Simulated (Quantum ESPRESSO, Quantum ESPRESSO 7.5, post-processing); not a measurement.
## black phosphorene, 3 layers, AB stacking, stepped through the field along the normal

Wanted: a table for black phosphorene, 3 layers, AB stacking against the field along the normal, and what can be fitted to it.

Program: Quantum ESPRESSO 7.5. Level of theory: plane-wave DFT, PBE, GBRV ultrasoft pseudopotentials (geometry by pw.x at PBE-D3(BJ), GBRV ultrasoft). Results are calculated unless marked as measured.

Most raw output is cut from this account.

## 1. Set-up

The cell holds 12 atoms: 12 P. Cell: a = 4.620 Å, b = 3.300 Å, c = 30.120 Å, α = 90.0°, β = 90.0°, γ = 90.0°. It derives from P. Vacuum lies along c.

Set-up: Cell and atoms are relaxed without a field with a D3(BJ) correction and then held. Sawtooth field with dipole correction, 17 Å of vacuum in the starting cell, Fermi-Dirac smearing of 0.002 Ry; bands along a path at each field.

Members -0.05, 0.1, -0.1, 0.2, -0.2, 0.3 and -0.3 took the same steps and show in the table alone.

## 2. Relaxing cell and ions of the reference

What the set-up leaves free in this member is relaxed.

ref.relax.in reads:

```
&control
  prefix = 'ref.relax'
  outdir = './out'
  pseudo_dir = './pseudo'
  nstep = 80
  forc_conv_thr = 0.0004
  calculation = 'vc-relax'
  etot_conv_thr = 1e-06
/
&system
  ibrav = 0
  nat = 12
  ntyp = 1
  ecutwfc = 50
  ecutrho = 250
  vdw_corr = 'grimme-d3'
  dftd3_version = 4
  occupations = 'smearing'
  smearing = 'fd'
  degauss = 0.004
/
&electrons
  conv_thr = 1e-09
  mixing_beta = 0.4
  electron_maxstep = 120
  mixing_mode = 'plain'
/
&ions
/
&cell
  cell_dofree = '2Dxy'
  press_conv_thr = 0.3
/
ATOMIC_SPECIES
  P   30.9738  p_pbe_v1.5.uspp.F.UPF
CELL_PARAMETERS angstrom
  4.62000000000000 0.00000000000000 0.00000000000000
  0.00000000000000 3.30000000000000 0.00000000000000
  0.00000000000000 0.00000000000000 30.12000000000000
ATOMIC_POSITIONS crystal
  P   0.090000000000 0.000000000000 0.282204515272
  P   0.410000000000 0.500000000000 0.285524568393
  P   0.590000000000 0.500000000000 0.353253652058
  P   0.910000000000 0.000000000000 0.356573705179
  P   0.090000000000 0.500000000000 0.462815405046
  P   0.410000000000 0.000000000000 0.466135458167
  P   0.590000000000 0.000000000000 0.533864541833
  P   0.910000000000 0.500000000000 0.537184594954
  P   0.090000000000 0.000000000000 0.643426294821
  P   0.410000000000 0.500000000000 0.646746347942
  P   0.590000000000 0.500000000000 0.714475431607
  P   0.910000000000 0.000000000000 0.717795484728
K_POINTS automatic
  8 8 1 0 0 0
```

Started as:

```bash
> OMP_NUM_THREADS=1 mpirun -n 4 pw.x -nk 4 -in ref.relax.in > ref.relax.out
```

The job ended after 1.6 h (4 MPI ranks of Arm Neoverse V1, shared host; peak memory 1.7 GiB; 6.6 h of CPU time).

The steps of the relaxation (22 of 32):

```
step  energy less that of the first step (eV)  largest force (eV/Å)  volume (Å³)
   1                                   0.0000                1.0742       459.21
   2                                  -0.1929                0.7799       457.34
   4                                  -0.3586                0.1461       451.58
   5                                  -0.3679                0.1807       449.93
   7                                  -0.3915                0.1929       445.82
   8                                  -0.4087                0.1834       442.38
  10                                  -0.4460                0.1956       430.68
  11                                  -0.4547                0.1789       427.32
  13                                  -0.4702                0.1107       425.54
  14                                  -0.4728                0.1044       426.93
  16                                  -0.4766                0.0913       428.84
  17                                  -0.4791                0.0899       428.87
  19                                  -0.4865                0.1605       426.57
  20                                  -0.4937                0.2074       424.63
  22                                  -0.5198                0.2172       421.41
  23                                  -0.5299                0.1564       423.06
  25                                  -0.5362                0.0479       426.95
  26                                  -0.5366                0.0354       427.17
  28                                  -0.5374                0.0253       426.94
  29                                  -0.5375                0.0102       426.85
  31                                  -0.5375                0.0011       426.91
  32                                  -0.5369                0.0011       426.91
```

```
cell as run  before  after  change
      a (Å)   4.620  4.279  -7.4 %
      b (Å)   3.300  3.312  +0.4 %
```

The atoms that moved most (Å, along periodic axes as changes of fractional coordinates times the final cell, across vacuum about the mean position):

```
atom      dx     dy      dz  length
 P10   0.059  0.000  -0.380   0.385
  P3  -0.059  0.000   0.380   0.385
  P1  -0.056  0.000   0.369   0.373
 P12   0.056  0.000  -0.369   0.373
  P4   0.059  0.000   0.280   0.286
  P9  -0.059  0.000  -0.280   0.286
  P2   0.055  0.000   0.269   0.275
 P11  -0.055  0.000  -0.269   0.275
```

 The last row is no step: it is a fresh SCF in the final cell with a new plane-wave basis, +1 meV from the row before.

This step gave:

| Property | Result |
| --- | --- |
| free energy | -2537.1076 eV |
| energy at zero smearing | -2537.1051 eV |
| Fermi energy | 2.027 eV |

## 3. Ground state, 0 V/Å

The self-consistent run of this member.

Level of this step: plane-wave DFT, PBE, GBRV ultrasoft pseudopotentials (Quantum ESPRESSO 7.5).

m0.scf.in reads:

```
&control
  prefix = 'm0.scf'
  outdir = './out'
  pseudo_dir = './pseudo'
  calculation = 'scf'
  tprnfor = .true.
  tefield = .true.
  dipfield = .true.
/
&system
  ibrav = 0
  nat = 12
  ntyp = 1
  ecutwfc = 40
  ecutrho = 200
  occupations = 'smearing'
  smearing = 'fd'
  degauss = 0.002
  edir = 3
  emaxpos = 0.97
  eopreg = 0.04
  eamp = 0.0
  nbnd = 36
/
&electrons
  conv_thr = 1e-09
  mixing_beta = 0.4
  electron_maxstep = 120
  mixing_mode = 'plain'
/
ATOMIC_SPECIES
  P   30.9738  p_pbe_v1.5.uspp.F.UPF
CELL_PARAMETERS angstrom
  4.27910434500000 0.00000000000000 0.00000000000000
  0.00000000000000 3.31229623700000 0.00000000000000
  0.00000000000000 0.00000000000000 30.12000000000000
ATOMIC_POSITIONS crystal
  P   0.076984544800 0.000000000000 0.294464843300
  P   0.422932915600 0.500000000000 0.294468966800
  P   0.576144338400 0.500000000000 0.365868934700
  P   0.923795346200 0.000000000000 0.365867371800
  P   0.076284378000 0.500000000000 0.464199292600
  P   0.423723701300 0.000000000000 0.464199656900
  P   0.576276298700 0.000000000000 0.535800343100
  P   0.923715622000 0.500000000000 0.535800707400
  P   0.076204653800 0.000000000000 0.634132628200
  P   0.423855661600 0.500000000000 0.634131065300
  P   0.577067084400 0.500000000000 0.705531033200
  P   0.923015455200 0.000000000000 0.705535156700
K_POINTS automatic
  6 8 1 0 0 0
```

Started as:

```bash
> OMP_NUM_THREADS=1 mpirun -n 4 pw.x -nk 2 -in m0.scf.in > m0.scf.out
```

Run time: 2.4 min. Hardware: 4 MPI ranks; peak memory 0.94 GiB; 9.5 min of CPU time.

This step gave:

- free energy: -2533.1642 eV
- energy at zero smearing: -2533.1637 eV
- Fermi energy: 2.042 eV
- dipole along the normal: 6.25e-5 e·Å
- valence top, on the run's zero: 1.974 eV
- conduction bottom, on the run's zero: 2.144 eV
- gap by band count: 0.1701 eV

## 4. Potential by pp.x, 0 V/Å

plot_num = 11 writes the bare and Hartree potential, from which vacuum levels or, in a crystal, the mean potential are read.

m0.pot.in reads:

```
&inputpp
  prefix = 'm0.scf'
  outdir = './out'
  filplot = 'm0.pot.dat'
  plot_num = 11
/
```

Started as:

```bash
> OMP_NUM_THREADS=1 mpirun -n 4 pp.x -in m0.pot.in > m0.pot.out
```

The job ended after 1.1 s (4 MPI ranks; peak memory 0.14 GiB).

This step gave:

| Quantity | Value |
| --- | --- |
| slope of the potential above | 4.42e-5 eV/Å |
| upper vacuum line continued to the top atoms, over the valence top | 4.453 eV |
| slope of the potential below | -2.99e-5 eV/Å |
| lower vacuum line continued to the bottom atoms, over the valence top | 4.453 eV |
| vacuum level at the upper face over the valence top of the mesh | 4.453 eV |
| vacuum level at the lower face over the valence top of the mesh | 4.454 eV |

The potential energy, planar mean oscillates, so the rows of the table below give means over windows of 2.57 Å about each position, cut where the curve ends. Its maxima inside the range that stand out by 2 % of the span (Å: eV): 9.9: -0.750, 12.5: 2.94, 15.1: -0.785, 17.6: 2.94, 20.2: -0.751. Its minima: 8.9: -18.3, 11.0: -18.4, 13.9: -18.4, 16.2: -18.4, 19.1: -18.4, 21.2: -18.3.

Electrostatic potential energy of an electron, with the sawtooth; zero at the highest filled level of the SCF mesh. Table of potential energy, planar mean by z; means over each step:

```
z (Å)  potential energy, planar mean (eV)
 1.28                                4.45
 3.85                                4.45
 6.42                                4.20
 8.99                               -7.09
11.56                               -6.02
14.13                               -7.27
16.70                               -6.01
19.27                               -7.28
21.84                               -5.54
24.41                                4.42
26.98                                4.45
29.55                                4.45
```

## 5. Bands along a path, 0 V/Å

Bands along a path place the edges.

m0.bands.in, as its differences from the input of step 3:

```diff
@@ -1,7 +1,6 @@
 &control
-  prefix = 'm0.scf'
+  prefix = 'm0.bands'
   outdir = './out'
   pseudo_dir = './pseudo'
-  calculation = 'scf'
-  tprnfor = .true.
+  calculation = 'bands'
   tefield = .true.
@@ -25,6 +24,6 @@
 &electrons
-  conv_thr = 1e-09
+  conv_thr = 1e-07
   mixing_beta = 0.4
   electron_maxstep = 120
-  mixing_mode = 'plain'
+  mixing_mode = 'local-TF'
 /
@@ -49,3 +48,8 @@
   P   0.923015455200 0.000000000000 0.705535156700
-K_POINTS automatic
-  6 8 1 0 0 0
+K_POINTS crystal_b
+5
+  0.0000000000 0.0000000000 0.0000000000 10
+  0.5000000000 0.0000000000 0.0000000000 10
+  0.5000000000 0.5000000000 0.0000000000 10
+  0.0000000000 0.5000000000 0.0000000000 10
+  0.0000000000 0.0000000000 0.0000000000 1
```

Started as:

```bash
> cp -r out/m0.scf.save out/m0.bands.save
> cp out/m0.scf.xml out/m0.bands.xml
> OMP_NUM_THREADS=1 mpirun -n 4 pw.x -nk 4 -in m0.bands.in > m0.bands.out
```

The job ended after 4.4 min (4 MPI ranks; peak memory 0.67 GiB; 18 min of CPU time).

This step gave:

- valence top, on the run's zero: 2.013 eV
- conduction bottom, on the run's zero: 2.083 eV
- gap by band count: 0.07066 eV

Band numbers count within the set of bands kept for display. The electronic bands at the labelled points (eV, zero at the highest filled level of the SCF mesh; v1 is the highest filled band, c1 the lowest empty one):

```
  point     v4     v3     v2     v1    c1    c2    c3    c4
      Γ  -2.12  -1.15  -0.43   0.00  0.21  0.68  0.70  0.93
halfway  -1.19  -1.00  -0.95  -0.79  0.79  1.26  1.40  1.52
      X  -1.16  -1.16  -1.09  -1.09  1.45  1.45  1.51  1.51
halfway  -2.01  -2.01  -1.53  -1.53  1.88  1.88  2.59  2.59
      S  -2.14  -2.14  -1.96  -1.96  1.78  1.78  1.95  1.95
halfway  -2.10  -2.10  -1.76  -1.76  1.27  1.27  1.54  1.54
      Y  -2.58  -2.58  -2.30  -2.30  0.69  0.69  0.84  0.84
halfway  -1.82  -1.21  -0.99  -0.96  0.43  0.52  0.83  0.96
      Γ  -2.12  -1.15  -0.43   0.00  0.21  0.68  0.70  0.93
```

An edge by band count lies at the Fermi level or within reach of the smearing, so that band is partly filled.

Along this path the valence top lies near Γ and the conduction bottom near Γ.

## 6. Self-consistent run, 0.05 V/Å

m1.scf.in, as its differences from the input of step 3:

```diff
@@ -1,3 +1,3 @@
 &control
-  prefix = 'm0.scf'
+  prefix = 'm1.scf'
   outdir = './out'
@@ -21,3 +21,3 @@
   eopreg = 0.04
-  eamp = 0.0
+  eamp = 0.00097235
   nbnd = 36
@@ -29,2 +29,3 @@
   mixing_mode = 'plain'
+  startingpot = 'file'
 /
```

Started as:

```bash
> cp -r out/m0.scf.save out/m1.scf.save
> OMP_NUM_THREADS=1 mpirun -n 4 pw.x -nk 2 -in m1.scf.in > m1.scf.out
```

The job ended after 3.2 min (4 MPI ranks; peak memory 0.95 GiB; 13 min of CPU time).

This step gave:

- free energy: -2533.1656 eV
- energy at zero smearing: -2533.1651 eV
- Fermi energy: 2.049 eV
- dipole along the normal: 0.05630 e·Å
- valence top, on the run's zero: 1.981 eV
- conduction bottom, on the run's zero: 2.151 eV
- gap by band count: 0.1701 eV

## 7. SCF with pw.x, 0.4 V/Å

m9.scf.in, as its differences from the input of step 6:

```diff
@@ -1,3 +1,3 @@
 &control
-  prefix = 'm1.scf'
+  prefix = 'm9.scf'
   outdir = './out'
@@ -21,3 +21,3 @@
   eopreg = 0.04
-  eamp = 0.00097235
+  eamp = 0.00777876
   nbnd = 36
```

Started as:

```bash
> cp -r out/m0.scf.save out/m9.scf.save
> OMP_NUM_THREADS=1 mpirun -n 4 pw.x -nk 2 -in m9.scf.in > m9.scf.out
```

It took 4.8 min on 4 MPI ranks; peak memory 0.95 GiB; 19 min of CPU time.

Numbers from this step:

| Property | Result |
| --- | --- |
| free energy | -2533.2544 eV |
| energy at zero smearing | -2533.2539 eV |
| Fermi energy | 2.082 eV |
| dipole along the normal | 0.4512 e·Å |
| valence top, on the run's zero | 2.007 eV |
| conduction bottom, on the run's zero | 2.176 eV |
| gap by band count | 0.1695 eV |

## 8. SCF with pw.x, -0.4 V/Å

m10.scf.in, as its differences from the input of step 7:

```diff
@@ -1,3 +1,3 @@
 &control
-  prefix = 'm9.scf'
+  prefix = 'm10.scf'
   outdir = './out'
@@ -21,3 +21,3 @@
   eopreg = 0.04
-  eamp = 0.00777876
+  eamp = -0.00777876
   nbnd = 36
```

Started as:

```bash
> cp -r out/m0.scf.save out/m10.scf.save
> OMP_NUM_THREADS=1 mpirun -n 4 pw.x -nk 2 -in m10.scf.in > m10.scf.out
```

Run time: 4.4 min. Hardware: 4 MPI ranks; peak memory 0.63 GiB.

This step gave:

```
Fermi energy                         : 1.956 eV
dipole along the normal              : -0.4513 e·Å
valence top, on the run's zero       : 1.881 eV
conduction bottom, on the run's zero : 2.051 eV
```

## 9. The series side by side

The series in one table, energies over the lowest:

```
the field along the normal  dipole (e Å)  gap along the path (eV)  upper vacuum line at the top atoms, over the zero (eV)  lower vacuum line at the bottom atoms, over the zero (eV)  energy (eV)
                  -0.4 V/Å       -0.4513                  0.03118                                                   4.895                                                      4.086       0.0000
                  -0.3 V/Å       -0.3382                  0.04802                                                   4.775                                                      4.172       0.0395
                  -0.2 V/Å       -0.2255                  0.06055                                                   4.663                                                      4.262       0.0677
                  -0.1 V/Å       -0.1128                  0.06819                                                   4.556                                                      4.355       0.0846
                 -0.05 V/Å      -0.05644                  0.07004                                                   4.504                                                      4.403       0.0888
                     0 V/Å     6.246e-05                  0.07066                                                   4.453                                                      4.453       0.0902
                  0.05 V/Å        0.0563                  0.07004                                                   4.404                                                      4.503       0.0888
                   0.1 V/Å        0.1128                  0.06821                                                   4.354                                                      4.557       0.0846
                   0.2 V/Å        0.2255                  0.06066                                                   4.261                                                      4.664       0.0677
                   0.3 V/Å        0.3383                  0.04824                                                   4.172                                                      4.776       0.0395
                   0.4 V/Å        0.4512                  0.03107                                                   4.087                                                      4.894       0.0000
```

## 10. By hand

4πα/A = 180.95 × 1.1280 e Å²/V / 14.174 Å² = 14.40 Å.

In linear response the energy changes by −(p₀ + p)E/2: at 0.2 V/Å, −(0.0001 + 0.2255) × 0.2/2 = -0.0226 eV; the runs give -0.0225 eV.

## 11. What came out

- 4πα/A from the weak fields: 14.40 Å
- gap along the path, at -0.4 V/Å and at 0.4 V/Å: 0.0312, 0.0311 eV
- upper vacuum line at the top atoms, over the zero, at -0.4 V/Å and at 0.4 V/Å: 4.89, 4.09 eV
- lower vacuum line at the bottom atoms, over the zero, at -0.4 V/Å and at 0.4 V/Å: 4.09, 4.89 eV

What this shows: The series holds 11 members; 4πα/A from the weak fields: 14.40 Å (PBE, GBRV ultrasoft). The strongest fields leave the weak-field line by 0.0 % of the induced dipole. From -0.4 V/Å to 0.4 V/Å the gap along the path goes from 0.0312 to 0.0311 eV by way of 0.0707 at 0 V/Å. From -0.4 V/Å to 0.4 V/Å the upper vacuum line at the top atoms, over the zero falls from 4.89 to 4.09 eV. From -0.4 V/Å to 0.4 V/Å the lower vacuum line at the bottom atoms, over the zero rises from 4.09 to 4.89 eV. Ions are held; semilocal gaps are too small; in strong fields empty levels can belong to the vacuum; one stacking.

[Logs are printed without paths, hosts, clocks, repeated set-up lines and the standing remarks that a program may print on its own settings, such as how far it seeks lower states.]

[Hosts, paths, dates, database ids (printed as entryN), source tags and the programs' standing remarks are cut or masked in the printed files.]

[Maps of the electrostatic potential energy from the unnamed code leave out the sawtooth potential of an applied field or a dipole correction, so their vacuum need not be flat; planar profiles and work functions include it.]
